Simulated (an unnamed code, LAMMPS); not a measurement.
# Glassy 68TiO2-32SiO2 (mol %) (84 atoms) in motion, part 2 of 2

How do the atoms of glassy 68TiO2-32SiO2 (mol %) (84 atoms) move, and what local order do they keep?

unnamed code; Kohn-Sham DFT, PBE, PAW (set soft_2), plane waves.

The cell: 19 Ti, 9 Si and 56 O. The quench rate of 10 K/ps is orders of magnitude faster than experiment. The starting topology of bonds comes from the classical model. Only the Γ point is sampled, in a cell whose shortest periodic width is 10 Å.

So far, density (g/cm³): step 5 (distances and neighbours late in the run) 3.11.

**6. Single point at the last frame**

The last frame is solved again with fuller output, to read the electronic structure of a thermally displaced geometry.

input.yaml reads:

```yaml
crystal:
  lattice:
    - [10.32186, 0.0, 0.0]
    - [0.0, 10.32186, 0.0]
    - [0.0, 0.0, 10.32186]
  atoms:
    - { symbol: Ti, position: [0.70405, 0.46736, 0.65001] }
    - { symbol: Ti, position: [0.18852, 0.41951, 0.91293] }
    - { symbol: Ti, position: [0.57798, 0.73768, 0.29443] }
    - { symbol: Ti, position: [0.4617, 0.3071, 0.15247] }
    - { symbol: Ti, position: [0.48757, 0.73299, 0.63527] }
    - { symbol: Ti, position: [0.97827, 0.87878, 0.14499] }
    - { symbol: Ti, position: [0.23664, 0.62926, 0.45628] }
    - { symbol: Ti, position: [0.9026, 0.8286, 0.77388] }
[... 72 atom lines left out ...]
    - { symbol: O, position: [0.32897, 0.91116, 0.24153] }
    - { symbol: O, position: [0.60004, 0.60801, 0.69315] }
    - { symbol: O, position: [0.242, 0.60002, 0.91564] }
    - { symbol: O, position: [0.08367, 0.45865, 0.07817] }
kpoints:
  mp_grid: { grid: [1, 1, 1] }
hamiltonian:
  xc: pbe
scf:
  occupations: { method: fixed }
output:
  forces: true
  stress: true
  populations: true
  dos:
    method: { smearing: { sigma: 0.15 } }
    de: 0.1
    projected: { site_lists: { O: [O], Si: [Si], Ti: [Ti] } }
  eigenvalues: true
  write_density: true
  write_potential: true
  volumetric_format: npy
  elf: true
```

Started as:

```bash
dft run input.yaml --threads 4 --pin off --max-ram 8192MiB --backend cpu --events-out ev --progress --plain --runs-dir out
```

Run time: 18 s. Hardware: 4 threads of Arm Neoverse V2, shared host; peak memory 1.5 GiB.

Read from the output:

* free energy: -85089.3991 eV
* free energy per atom: -1012.9690 eV/atom
* SCF cycles: 12
* pressure: -0.7756 GPa
* r.m.s. force component: 0.9615 eV/Å
* longest force: 3.461 eV/Å
* Fermi energy: 4.825 eV
* gap (highest filled to lowest empty level): 2.599 eV
* spilling of the projection: 0.00594

Neighbours are counted within 2.83 Å (O-Ti), 2.12 Å (O-Si), the cutoffs taken from the dynamics.

Length of the force by element and coordination:

| element | coordination | atoms | mean length of the force (eV/Å) | spread | least | most |
| --- | --- | --- | --- | --- | --- | --- |
| O | all | 56 | 1.17 | 0.700 | 0.099 | 3.44 |
| O | 2 | 36 | 1.22 | 0.794 | 0.099 | 3.44 |
| O | 3 | 20 | 1.09 | 0.476 | 0.108 | 2.15 |
| Si | all | 9 | 2.36 | 0.913 | 0.757 | 3.46 |
| Ti | all | 19 | 1.77 | 0.775 | 0.368 | 3.27 |
| Ti | 4 | 6 | 2.12 | 0.922 | 1.13 | 3.27 |
| Ti | 5 | 6 | 1.81 | 0.514 | 1.24 | 2.82 |
| Ti | 6 | 7 | 1.45 | 0.680 | 0.368 | 2.55 |

Löwdin charges by element and coordination (they lack the spilled electrons, 0.042 e an atom on average):

```csv
element,coordination,atoms,mean charge (e),spread,least,most
O,all,56,-0.671,0.0756,-0.789,-0.500
O,2,36,-0.653,0.0789,-0.789,-0.500
O,3,20,-0.705,0.0552,-0.783,-0.594
Si,all,9,1.69,0.0221,1.65,1.73
Ti,all,19,1.36,0.0229,1.30,1.41
Ti,4,6,1.36,0.0149,1.34,1.38
Ti,5,6,1.37,0.0127,1.35,1.39
Ti,6,7,1.36,0.0313,1.30,1.41
```

Density of states as counts of states in windows of 1 eV (from the Fermi level), total and the larger projections:

| from (eV) | to (eV) | total | O p | Ti d |
| --- | --- | --- | --- | --- |
| -10 | -9 | 1.8 | 1.2 | 0.0 |
| -9 | -8 | 2.1 | 1.4 | 0.0 |
| -8 | -7 | 5.5 | 3.6 | 0.2 |
| -7 | -6 | 7.8 | 5.2 | 0.5 |
| -6 | -5 | 17.5 | 12.7 | 1.4 |
| -5 | -4 | 38.6 | 28.3 | 5.8 |
| -4 | -3 | 72.9 | 54.8 | 13.8 |
| -3 | -2 | 66.9 | 55.0 | 8.8 |
| -2 | -1 | 74.0 | 65.4 | 6.2 |
| -1 | 0 | 47.5 | 44.1 | 2.3 |
| 0 | 1 | 1.4 | 1.3 | 0.1 |
| 1 | 2 | 0.0 | 0.0 | 0.0 |
| 2 | 3 | 17.8 | 1.6 | 15.6 |
| 3 | 4 | 56.7 | 7.7 | 45.7 |
| 4 | 5 | 52.1 | 10.0 | 37.2 |

With fixed occupations the program's Fermi level is the highest filled level; weight inside the gap is the broadening of levels at its edges.

Between -26 and -10 eV lie 112 more states.

The stored curve holds about 448 of the 600 electrons; the rest, give or take the few that broadening carries across the Fermi level, lie in deeper levels below its range.

The levels nearest the highest filled one (over half full), pooled over k-points and spins:

| level less the highest filled one (eV) | occupation |
| --- | --- |
| -0.359 | 2 |
| -0.306 | 2 |
| -0.183 | 2 |
| -0.141 | 2 |
| -0.115 | 2 |
| 0 | 2 |
| 2.60 | 0 |
| 2.73 | 0 |
| 2.77 | 0 |
| 2.80 | 0 |
| 2.86 | 0 |
| 2.90 | 0 |

Valence density in the bc plane at fractional x = 0.061, with atoms of Ti and Si and O within 0.2 Å of it. It is the smooth field of the valence electrons, not physical close to the nuclei.

Ten steps, logarithmic in the rise over the least value, from '0' (0.0 e/Å³) to '9' (9.1 e/Å³), each cell a mean:
```
22221222111122210000000111111
23432111101111100000002355321
35653110012344210000013688632
35653100013677520000014798632
23443200014799631000013576521
12333100013687521000001233210
01121100002454310000000111000
00000000001344322110000000000
00000000112467544431000110000
00000001344466556652100110000
00000013577543356652100000000
00011224798632234431000000000
01135665677521112210000000000
11258996444210000000000000100
11269996321000000000000012221
11147874210000011100000123432
10012443210000122211000124432
00011234321001223221110123321
11111344321011222223332112211
33222576421123331145665333322
66545899732356643346887434434
89755899732578853346886422336
88743677422478753123554211135
55432333211345531001111100113
```
Columns run along b (10.3 Å), rows up along c (10.3 Å). Atoms in or near the plane, at fractional coordinates: Ti at (0.18, 0.40), Ti at (0.22, 0.11), Si at (0.57, 0.18), O at (0.72, 0.12), O at (0.85, 0.85), O at (0.33, 0.51), O at (0.43, 0.80), O at (0.03, 0.08).

ELF in the bc plane at fractional x = 0.061, with atoms of Ti and Si and O within 0.2 Å of it. It is the smooth field of the valence electrons, not physical close to the nuclei.

Ten even steps from '_' (0.00) to '@' (0.83), each cell a mean:
```
::::..__..--==--..____..::----::______________::==--..__..
__::--..__::--::..____......______________..++%%@@@@##--__
..==++--..__..______--**##**++::__________==%%@@%%%%@@**..
..------....______--%%@@@@@@@@**::______..++%%@@**##@@##..
__..----==--..____++@@@@++##@@##--________==##@@@@@@@@++..
..::==++==::______==%%@@%%@@@@**::________..==**####**::__
__..::::::..______..==**##**==::______________........____
______________________..--::..__::==--..__________________
______________..::::..--****----##%%##--____..----::______
____________..++####==--==++--**@@@@@@**..__::====::..____
____________==%%@@@@@@**::..::%%@@@@@@**..__..::::..______
____________::##@@**%%@@++..::##@@@@%%++..________________
__..__..++**====%%@@@@@@**....--++++==::__________________
__....==##==++====%%%%**--________________________......__
__....++**::++++..::::..______________________..==****==..
______::****++::..__________________..________--##%%@@##--
..______....::--==--..______............______::##@@@@%%++
________..::++**##++..____..::::::::::......__..--**##**--
....______..--==++--..____..::......::==****==..__......__
**##++....--====::____::==++++::::::++@@@@@@@@==..--::__--
@@@@@@==--##--++**..::##@@@@@@##--::%%@@####@@**..==--::##
%%**@@**--**--++##..--@@@@##%%@@**::**@@%%%%@@**......==@@
@@%%@@**..==**++::__--%%@@%%@@@@++..--##@@@@%%==____..++@@
@@@@##==........____..++%%@@@@##--____::====::________::##
```
Columns run along b (10.3 Å), rows up along c (10.3 Å). Atoms in or near the plane, at fractional coordinates: Ti at (0.18, 0.40), Ti at (0.22, 0.11), Si at (0.57, 0.18), O at (0.72, 0.12), O at (0.85, 0.85), O at (0.33, 0.51), O at (0.43, 0.80), O at (0.03, 0.08).

Mean Löwdin charges: O -0.67, Si +1.69, Ti +1.36 e (they miss 0.59 % of the electrons, so they add up to more than the cell's charge). The largest share in the top eV of filled states is O p (94 % of the projected weight), and in the lowest eV of empty states Ti d (86 % of the projected weight).

A closer look about O76, picked at random: 8 atoms, nearest first, numbered in the order of the input, with positions taken from that point.

```csv
atom,x,y,z,distance (Å),bonds,Löwdin charge (e),Fx,Fy,Fz (eV/Å)
O76,0.00,0.00,0.00,0.00,2,-0.61,0.00,0.04,-0.09
Ti9,-1.59,0.29,-0.80,1.80,6,1.35,-0.68,0.65,1.28
Ti17,1.56,-0.58,0.86,1.87,6,1.34,-0.36,0.03,0.04
O59,-1.77,-1.59,0.88,2.53,3,-0.76,0.17,0.52,1.28
O84,1.88,1.86,0.52,2.70,3,-0.78,1.13,-0.87,-0.90
Si22,-1.41,-0.78,2.31,2.82,4,1.69,-0.20,2.46,0.68
O48,0.18,-1.00,2.65,2.84,3,-0.75,-1.11,-0.41,-0.58
O72,2.79,-0.61,-0.53,2.91,3,-0.60,-0.79,0.55,-0.29
```

The column of bonds counts only the pairs O-Ti within 2.83 Å, O-Si within 2.12 Å; other neighbours, such as metal atoms beside each other in a compound, aren't counted, and periodic images can show an atom twice.

**7. Results**

| Quantity | Value |
| --- | --- |
| mean temperature, second half | 412.9 K |
| temperature swing, second half | 28.41 K |
| slope of the conserved energy against time, by least squares | -0.1068 meV/atom/ps |
| free energy per atom | -1012.9690 eV/atom |
| pressure | -0.7756 GPa |
| r.m.s. force component | 0.9615 eV/Å |
| gap (highest filled to lowest empty level) | 2.599 eV |
| wall time of the 3 DFT runs | 34 min |

What this shows: Over the second half of 314 fs the temperature averages 413 K, falling from about 441 to 393 K (means over the first and last quarter of that half). The conserved energy stays within 0.092 meV/atom, peak to peak. The count of bonds goes from 128 in the first frame to 132 in the last, by one set of cutoffs: 1 pairs passed out of them and 5 came within. The run spans 0.31 ps, too short for its means to be equilibrium values. With the cutoffs above, 64 % of O atoms have 2, all Si atoms have 4 and 37 % of Ti atoms have 6 bonded neighbours. Counting bonds to Si alone, not to Ti, 12 % of the oxygens join two of these atoms and 39 % one; 48 % join none. Between filled and empty levels lie 2.60 eV (at Γ alone); a semilocal functional tends to put such gaps too low. In a disordered cell it changes from sample to sample, and tail or defect levels can set it.

Caveats: The network of bonds at the start is that of the classical potential that made the cell; in DFT 1 of its 128 bonded pairs passed out of the cutoffs and 5 came within them. The pressure of a single frame lacks the kinetic term, about 0.44 GPa here.

[Logs are printed without paths, hosts, clocks, repeated set-up lines and the standing remarks that a program may print on its own settings, such as how far it seeks lower states.]

[Hosts, paths, dates, database ids (printed as entryN), source tags and the programs' standing remarks are cut or masked in the printed files.]
